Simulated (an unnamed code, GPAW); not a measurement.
# Ag chain with one Mg atom in line: current against bias, fitted and tested on a withheld row

System: Ag chain with one Mg atom in line, 14 Ag and 1 Mg in the cell. Cell as run: a = 9.000, b = 9.000, c = 40.128 Å, angles 90.0, 90.0, 90.0°, 15 atoms.

Method: unnamed-code plane waves; relaxation of the junction with the lead ends held; PAW set soft_1; GPAW LCAO, PAW setups; Landauer transmission from Green's functions with principal layers (ASE), zero bias (GPAW 26.7.0). Settings shared by all rows: DZP basis, PBE, grid spacing 0.2 Å, smearing width 0.1 eV, energies (-2, 2, 0.025) eV, broadening 0.0001 eV, 1×1×2 SCF mesh, 11 k-points along the leads, period 10.64 Å, temperature 300 K. The currents use the zero-bias T(E) throughout, which holds only while the bias is small against the distance to the nearest feature.

Current through one cell, from the zero-bias transmission. not self-consistent under bias; the bias window is split evenly.

Results; the value marked ? is withheld:

```csv
bias (V),current (μA)
0.1,7.5
0.2,15.1
0.5,37.6
1,?
1.5,111.7
2,147.6
```

**Question.** What current should the row at bias = 1 V hold? Fit a suitable law to the other rows.

**Law.** With a transmission fixed at zero bias and a window split evenly, the current is odd in the bias: the first term is the conductance and the next ones follow the change of the transmission across the window. In symbols, I = c1 V + c3 V³ + c5 V⁵, with current in μA.

**Fit.** Least squares on 5 rows gives c1 = 75.316, c3 = -0.37624 and c5 = -7.0569e-4.

| bias (V) | computed | fit | computed − fit |
| --- | --- | --- | --- |
| 0.1 | 7.5 | 7.53 | -0.03 |
| 0.2 | 15.1 | 15.06 | 0.04 |
| 0.5 | 37.6 | 37.61 | -0.01 |
| 1.5 | 111.7 | 111.70 | 0.00 |
| 2 | 147.6 | 147.60 | 0.00 |

In this fit the linear term is a conductance of 0.972 G₀ (G₀ = 77.48 μS).

**Prediction.** At bias = 1 V the law predicts 74.94 μA. The computed value is 74.9 μA, within one unit of its last digit of the prediction. The row lies between fitted rows, so this is an interpolation. The miss is of the size of the rounding of the printed values.

Run time: 84 s on 1 thread of AMD EPYC 9R14 (Zen 4), shared host (GPAW, transmission, PBE, LCAO, MgAg14, 15 atoms, k-mesh 1×1×2, basis dzp, transverse mesh 1×1).

[Logs are printed without paths, hosts, clocks, repeated set-up lines and the standing remarks that a program may print on its own settings, such as how far it seeks lower states.]

[Hosts, paths, dates, database ids (printed as entryN), source tags and the programs' standing remarks are cut or masked in the printed files.]
